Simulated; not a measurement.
# SrTiO3 (001), TiO2 faces on Al(100): work function and capacitance

Aim: how a film of SrTiO3 (001), TiO2 faces changes the work function of Al(100), and how thick it looks to a field.

Main program and level: unnamed code; plane-wave DFT, PBE-D3(BJ), built-in PAW.

## Step 1: Starting point

The cell holds 8 atoms: 8 Al. Cell: a = 3.905 Å, b = 3.905 Å, c = 24.255 Å, α = 90.0°, β = 90.0°, γ = 90.0°. Vacuum lies along c.

## Step 2: The bare metal

The metal alone, strained to the film's lattice, gives the work function from which the change is counted. The dipole correction removes the false field that a one-sided slab makes across the periodic vacuum, so each face gets a flat vacuum level of its own.

Input file input.yaml:

```yaml
crystal:
  lattice:
    - [3.905, 0.0, 0.0]
    - [0.0, 3.905, 0.0]
    - [0.0, 0.0, 24.2548006161]
  atoms:
    - { symbol: Al, position: [0.0, 0.5, 0.3710605642] }
    - { symbol: Al, position: [0.5, 0.0, 0.3710605642] }
    - { symbol: Al, position: [0.0, 0.0, 0.4570201881] }
    - { symbol: Al, position: [0.5, 0.5, 0.4570201881] }
    - { symbol: Al, position: [0.0, 0.5, 0.5429798119] }
    - { symbol: Al, position: [0.5, 0.0, 0.5429798119] }
    - { symbol: Al, position: [0.0, 0.0, 0.6289394358] }
    - { symbol: Al, position: [0.5, 0.5, 0.6289394358] }
kpoints:
  mp_grid: { grid: [10, 10, 1] }
hamiltonian:
  xc: pbe
  dispersion: d3bj
scf:
  occupations: { method: fermi_dirac, width: 0.1 }
  convergence: { dr2_threshold: 1.0e-09 }
efield:
  axis: 3
  dipole_correction: true
  ramp_position: 0.97
  ramp_width: 0.06
relax:
  f_tol: 0.01
  max_steps: 90
  constraints: [{ sites: [0, 1, 2, 3] }]
output:
  write_potential: true
  write_density: true
  volumetric_format: npy
```

Started as:

```console
$ dft run input.yaml --threads 4 --pin off --max-ram 8192MiB --backend cpu --events-out ev --progress --plain --runs-dir out
```

Numbers of over 12 decimals in the logs are rounded to 6 here.

The log of the run:

```text
Engine: dft, x86_64-unknown-linux-gnu
Pseudopotentials: kind: paw
Pseudopotential: Al, paw, valence charge 3, recommended cutoff 420 eV (normal), Al.paw
Functional definition: PBE
  parameter kappa = 0.804
  parameter beta = 0.066725
  exchange = pbe_x(kappa = kappa, mu = beta*pi^2/3)
  correlation = pbe_c(beta = beta)
Crystal: 8 atoms, lattice volume = 369.862 Å³
Basis set: ecut = 420 eV, 7297 PW (Γ), exchange–correlation on 54×54×360 points (8 copies of the dense FFT grid, shifted against one another)
Bands: 20, of which v1, the nominal top of the filled ones, is band 12 counted from 1 (11 counted from 0)
Symmetry: 16 space group operations
k-points: 21 of 100
Non-local potential: Al, projectors of the file, l = 0: 2, l = 1: 2, l = 2: 1
PAW form: soft (Blöchl's): semilocal exchange-correlation on the pseudo side does not see the compensation charge
PAW one-centre angular grid: Al, 110 points (default); XC on 64 Gauss nodes
Initial density: superposition of atomic densities (neutral atoms: chi_scale 0, normalization atom), corrected by the library's trained network
Initial wavefunctions: pseudopotential atomic-orbital guess
Functional: x = pbe(κ = 0.804, μ = 0.219515), c = pbe(β = 0.066725)
SCF iter   1: F=—  HF=-4300.269575 eV  |F-HF|=—  |Δ(HF+E_count)|=         —  Δρ=8.94e-4  dr2=1.86e-2  ethr=1.77e-3  p=0.000 e·Å  D=4.38e-14 V/Å  ΔV_dip=-0.00 eV  dr2_dipole=5.37e-7  V_vac-E_F(+/−)=4.19/4.19 eV  ⟨swp⟩=9.3  Hψ=3007  notcnv=0
efield: sawtooth ramp at fractional position 0.9700 (set: `efield.ramp_position`, or a place that a band, a saddle search or an elastic batch's reference lends), width 0.0600; the density the first Hamiltonian is built on has a dipole p = 0.000 e·Å; the dipole correction subtracts the counter field D = 4.38e-14 V/Å, which shifts the + side's vacuum level by -0.00 eV against the − side's; the planar-averaged density in the ramp window peaks in size at 3.2e-6 e/Å³
preconditioner: auto → LDOS  [metal: Δε(μ)=0.077 eV  Ē_g=6.281 eV  σ=0.100 eV  W_gap=0.19  n_scr=32 (ndim 8)  ℏωp=9.5 eV  f_vac=0.535  D(μ)=3.72/eV (n_scr^D=10)  β→1.0]
SCF iter   2: F=—  HF=-4300.269797 eV  |F-HF|=—  |Δ(HF+E_count)|=   2.21e-4  Δρ=2.55e-4  dr2=3.80e-4  ethr=7.74e-5  p=0.000 e·Å  D=2.30e-6 V/Å  ΔV_dip=-0.00 eV  dr2_dipole=4.32e-7  V_vac-E_F(+/−)=4.24/4.24 eV  ⟨swp⟩=2.6  Hψ=767  notcnv=0
SCF iter   3: F=—  HF=-4300.269952 eV  |F-HF|=—  |Δ(HF+E_count)|=   1.55e-4  Δρ=8.80e-5  dr2=1.34e-4  ethr=1.58e-6  p=-0.000 e·Å  D=-7.75e-6 V/Å  ΔV_dip=0.00 eV  dr2_dipole=6.76e-9  V_vac-E_F(+/−)=4.25/4.25 eV  ⟨swp⟩=2.2  Hψ=748  notcnv=0
SCF iter   4: F=—  HF=-4300.269944 eV  |F-HF|=—  |Δ(HF+E_count)|=   8.08e-6  Δρ=1.94e-5  dr2=2.35e-6  ethr=5.59e-7  p=0.000 e·Å  D=1.98e-6 V/Å  ΔV_dip=-0.00 eV  dr2_dipole=2.86e-10  V_vac-E_F(+/−)=4.24/4.24 eV  ⟨swp⟩=2.5  Hψ=653  notcnv=0
SCF iter   5: F=—  HF=-4300.270006 eV  |F-HF|=—  |Δ(HF+E_count)|=   6.19e-5  Δρ=3.88e-6  dr2=1.04e-7  ethr=9.78e-9  p=0.000 e·Å  D=2.00e-7 V/Å  ΔV_dip=-0.00 eV  dr2_dipole=2.52e-17  V_vac-E_F(+/−)=4.24/4.24 eV  ⟨swp⟩=2.7  Hψ=827  notcnv=0
SCF iter   6: F=—  HF=-4300.270006 eV  |F-HF|=—  |Δ(HF+E_count)|=   1.76e-7  Δρ=5.69e-7  dr2=3.57e-9  ethr=4.35e-10  p=0.000 e·Å  D=5.98e-8 V/Å  ΔV_dip=-0.00 eV  dr2_dipole=1.81e-14  V_vac-E_F(+/−)=4.24/4.24 eV  ⟨swp⟩=2.6  Hψ=736  notcnv=0
SCF iter   7: F=-4300.270006 eV  HF=-4300.270006 eV  |F-HF|=8.91e-11  |Δ(HF+E_count)|=   4.71e-9  Δρ=7.47e-8  dr2=5.47e-11  ethr=4.17e-12  p=0.000 e·Å  D=2.56e-8 V/Å  ΔV_dip=-0.00 eV  dr2_dipole=4.40e-13  V_vac-E_F(+/−)=4.24/4.24 eV  ⟨swp⟩=9.0  Hψ=2545  notcnv=0
SCF 1 converged in 7 iterations: F = -4300.270006 eV  dr2 = 5.47e-11
  greatest PAW one-centre occupation: 0.476 electrons in one spin orbital (limit 2), on the Al atom at site 7 (counted from 0), in its partial waves of l = 0
relax step   1: F+E_penalty+E_count = -4300.27000605 eV  Δ(F+E_penalty+E_count) = +0.000e0 eV  max|allowed force component| = 4.159e-2 eV/Å  Δτ_max = 0.0000 Å  (7 SCF iters, accepted)
Initial density: handed on by an earlier stage of this run
Initial wavefunctions: those handed on with the density
iter 1 solved again at ethr=5.35e-5 eV; its pass at ethr=3.10e-3 eV (dr2=1.28e-2 eV) is discarded
SCF iter   1: F=—  HF=-4300.272378 eV  |F-HF|=—  |Δ(HF+E_count)|=         —  Δρ=5.60e-4  dr2=1.29e-2  ethr=5.35e-5  p=0.000 e·Å  D=1.99e-8 V/Å  ΔV_dip=-0.00 eV  dr2_dipole=1.08e-3  V_vac-E_F(+/−)=4.25/4.25 eV  ⟨swp⟩=2.3  Hψ=1682  notcnv=0
efield: sawtooth ramp at fractional position 0.9700 (set: `efield.ramp_position`, or a place that a band, a saddle search or an elastic batch's reference lends), width 0.0600; the density the first Hamiltonian is built on has a dipole p = 0.000 e·Å; the dipole correction subtracts the counter field D = 1.99e-8 V/Å, which shifts the + side's vacuum level by -0.00 eV against the − side's; the planar-averaged density in the ramp window peaks in size at 1.8e-7 e/Å³
preconditioner: auto → LDOS  [metal: Δε(μ)=0.132 eV  Ē_g=6.291 eV  σ=0.100 eV  W_gap=0.32  n_scr=32 (ndim 8)  ℏωp=9.5 eV  f_vac=0.538  D(μ)=3.63/eV (n_scr^D=10)  β→1.0]
SCF iter   2: F=—  HF=-4300.271098 eV  |F-HF|=—  |Δ(HF+E_count)|=   1.28e-3  Δρ=1.47e-4  dr2=4.32e-4  ethr=5.35e-5  p=0.000 e·Å  D=7.66e-5 V/Å  ΔV_dip=-0.00 eV  dr2_dipole=1.11e-4  V_vac-E_F(+/−)=4.24/4.24 eV  ⟨swp⟩=1.1  Hψ=429  notcnv=0
SCF iter   3: F=—  HF=-4300.271167 eV  |F-HF|=—  |Δ(HF+E_count)|=   6.94e-5  Δρ=3.96e-5  dr2=2.07e-5  ethr=1.80e-6  p=-0.000 e·Å  D=-6.85e-5 V/Å  ΔV_dip=0.00 eV  dr2_dipole=1.32e-6  V_vac-E_F(+/−)=4.25/4.25 eV  ⟨swp⟩=2.4  Hψ=620  notcnv=0
SCF iter   4: F=—  HF=-4300.271168 eV  |F-HF|=—  |Δ(HF+E_count)|=   1.34e-6  Δρ=1.09e-5  dr2=2.14e-6  ethr=8.62e-8  p=-0.000 e·Å  D=-5.32e-5 V/Å  ΔV_dip=0.00 eV  dr2_dipole=1.19e-8  V_vac-E_F(+/−)=4.25/4.25 eV  ⟨swp⟩=2.3  Hψ=670  notcnv=0
SCF iter   5: F=—  HF=-4300.271218 eV  |F-HF|=—  |Δ(HF+E_count)|=   4.91e-5  Δρ=3.21e-6  dr2=1.50e-7  ethr=8.91e-9  p=-0.000 e·Å  D=-9.40e-5 V/Å  ΔV_dip=0.00 eV  dr2_dipole=4.56e-10  V_vac-E_F(+/−)=4.25/4.25 eV  ⟨swp⟩=2.3  Hψ=664  notcnv=0
SCF iter   6: F=—  HF=-4300.271218 eV  |F-HF|=—  |Δ(HF+E_count)|=   1.14e-7  Δρ=8.50e-7  dr2=1.23e-8  ethr=6.26e-10  p=-0.000 e·Å  D=-9.81e-5 V/Å  ΔV_dip=0.00 eV  dr2_dipole=2.05e-10  V_vac-E_F(+/−)=4.25/4.25 eV  ⟨swp⟩=2.2  Hψ=660  notcnv=0
SCF iter   7: F=-4300.271218 eV  HF=-4300.271218 eV  |F-HF|=1.22e-9  |Δ(HF+E_count)|=   1.18e-8  Δρ=1.40e-7  dr2=1.74e-10  ethr=4.17e-12  p=-0.000 e·Å  D=-9.87e-5 V/Å  ΔV_dip=0.00 eV  dr2_dipole=1.09e-11  V_vac-E_F(+/−)=4.25/4.25 eV  ⟨swp⟩=7.1  Hψ=2714  notcnv=0
SCF 2 converged in 7 iterations: F = -4300.271218 eV  dr2 = 1.74e-10
  greatest PAW one-centre occupation: 0.476 electrons in one spin orbital (limit 2), on the Al atom at site 1 (counted from 0), in its partial waves of l = 0
relax step   2: F+E_penalty+E_count = -4300.27121776 eV  Δ(F+E_penalty+E_count) = -1.212e-3 eV  max|allowed force component| = 8.130e-3 eV/Å  Δτ_max = 0.0305 Å  (7 SCF iters, accepted)
NSCF: frozen V_eff on 21 k-points
the band table was solved once a step of the walk had ended and its energy, with any forces and stress, was formed, with the checks that follow a solve (3020 applications of the Hamiltonian). They found nothing against the state; the energy, forces and stress were not computed again (output.eigenvalues in the input reference)
SCF converged after 7 iterations
Free energy (F): -4300.271218 eV
Harris-Foulkes:  -4300.271218 eV  (|F-HF|=1.22e-9)
Internal energy: -4300.151255 eV  (E = F + TS)
E sigma→0 (E₀):  -4300.211237 eV
Entropy (-TS):   -0.119962 eV (-14.995 meV/atom)
Fermi energy:    0.108144 eV
Dipole field:    D = -0.000102 V/Å  (p = -0.000208 e·Å, saw-weighted, corrected)
Work function:   Φ+ = 4.2497 eV   Φ− = 4.2473 eV
Levels:          The Fermi level and band energies are counted from a zero that moves with the ramp; work functions are not
--- Per-component energies (eV) ---
  E_band       = -97.014976
  E_kinetic    = 177.802013
  E_local      = -5901.277017  (includes V_loc(G=0)·N_el)
  E_nonlocal   = 84.828856
  E_hartree    = 2899.239459
  E_xc         = -314.647528
  E_vxc        = -227.194448  (∫ρ·V_xc dr)
  E_paw        = -3739.066575  (= ΣΔE_a)
  E_vpaw       = -29.653882  (= ΣTr[D̂ρ^β])
  E_aug_tail   = -0.000017  (compensation charges beyond the density's cutoff)
  E_efield     = 0.000000  (sawtooth field / dipole correction)
  E_vefield    = -0.000034  (∫n·V_field dr)
  E_ewald      = 2495.004202
  E_disp       = -2.034649  (pairwise vdW)
  E_smearing   = -0.119962  (= −TS)
  E_closure    = 0.000000  (closes the sum)
  Σ components = -4300.271218   (vs F -4300.271218, Δ=0.00e0)
--- Forces (eV/Å), atoms counted from 1 ---
  atom   1  Al     0.00000000     0.00000000     0.01244354
  atom   2  Al     0.00000000     0.00000000     0.01244354
  atom   3  Al    -0.00000000    -0.00000000    -0.02457133
  atom   4  Al    -0.00000000     0.00000000    -0.02457133
  atom   5  Al     0.00000000     0.00000000     0.00813001
  atom   6  Al     0.00000000    -0.00000000     0.00813001
  atom   7  Al    -0.00000000     0.00000000     0.00399942
  atom   8  Al    -0.00000000     0.00000000     0.00399942
  max |Σ_I F_I| component: 3.27e-6 eV/Å
--- Band table (eV; the first three rows and the last of 21) ---
  k-point 0: bands = [... 8 lower, -0.9040, -0.6172, -0.6115, 0.7850, 0.7913, 0.9805, 0.9805, 1.0871, ... 4 higher]
  k-point 1: bands = [... 8 lower, -0.8162, -0.4928, -0.0834, 0.6028, 1.0261, 1.0681, 1.1761, 1.9636, ... 4 higher]
  k-point 2: bands = [... 8 lower, -1.5163, -0.5525, -0.2407, 1.1592, 1.2613, 1.3311, 1.4385, 2.7211, ... 4 higher]
  k-point 20: bands = [... 8 lower, -2.7625, -2.7625, -2.7605, -2.7605, -0.0164, -0.0164, -0.0147, -0.0147, ... 4 higher]
--- Relaxed structure (2 steps of the walk, 2 accepted, 0 SCFs on fresh bases) ---
  F+E_penalty+E_count = -4300.27121776 eV   max|allowed force component| = 8.130e-3 eV/Å
  atoms:
    - { symbol: Al, position: [0.0, 0.500000, 0.3710605642] }
    - { symbol: Al, position: [0.500000, 0.0, 0.3710605642] }
    - { symbol: Al, position: [0.0, 0.0, 0.4570201881] }
    - { symbol: Al, position: [0.500000, 0.500000, 0.4570201881] }
    - { symbol: Al, position: [0, 0.500000, 0.541972] }
    - { symbol: Al, position: [0.500000, 0.0, 0.541972] }
    - { symbol: Al, position: [0, 0, 0.627683] }
    - { symbol: Al, position: [0.500000, 0.500000, 0.627683] }
```

The job ended after 14 s (4 threads of Intel Xeon at 2.50GHz (Skylake/Cascade Lake), shared host; peak memory 0.65 GiB; 51 s of CPU time).

Relaxation path:

| step | energy less that of the first step (eV) | largest force component (eV/Å) |
| --- | --- | --- |
| 1 | 0.0000 | 0.0416 |
| 2 | -0.0012 | 0.0081 |

The run keeps the 16 symmetry operations that it works with, so distortions that break them were not tested.

The atoms that moved most (Å):

| atom | dx | dy | dz | length |
| --- | --- | --- | --- | --- |
| Al7 | 0.000 | 0.000 | -0.030 | 0.030 |
| Al8 | 0.000 | 0.000 | -0.030 | 0.030 |
| Al5 | 0.000 | 0.000 | -0.024 | 0.024 |
| Al6 | 0.000 | 0.000 | -0.024 | 0.024 |

Numbers from this step:

* energy at zero smearing: -4300.2112 eV
* work function, upper face: 4.250 eV
* dipole along the normal: -2.08e-4 e·Å

Running mean over 2.085 and then 3.905 Å of the planar mean; the ramp of the sawtooth is left out. Table of electron's electrostatic potential energy less the Fermi level by z:

| z (Å) | electron's electrostatic potential energy less the Fermi level (eV) |
| --- | --- |
| 3 | 4.25 |
| 4 | 4.24 |
| 5 | 4.17 |
| 6 | 3.53 |
| 7 | 1.73 |
| 8 | -0.553 |
| 9 | -2.79 |
| 10 | -4.40 |
| 11 | -4.87 |
| 12 | -4.91 |
| 13 | -4.90 |
| 14 | -4.61 |
| 15 | -3.26 |
| 16 | -1.07 |
| 17 | 1.23 |
| 18 | 3.22 |
| 19 | 4.12 |
| 20 | 4.24 |
| 21 | 4.25 |

The relaxation took 2 steps and lowered the energy by 0.0012 eV; the largest force on the free atoms ends at 0.0081 eV/Å.

The work function of the upper face is 4.25 eV.

(Part 1 of 5 ends here.)

[Logs are printed without paths, hosts, clocks, repeated set-up lines and the standing remarks that a program may print on its own settings, such as how far it seeks lower states.]

[Hosts, paths, dates, database ids (printed as entryN), source tags and the programs' standing remarks are cut or masked in the printed files.]

[Maps of the electrostatic potential energy from the program leave out the sawtooth potential of an applied field or a dipole correction, so their vacuum need not be flat; planar profiles and work functions include it.]
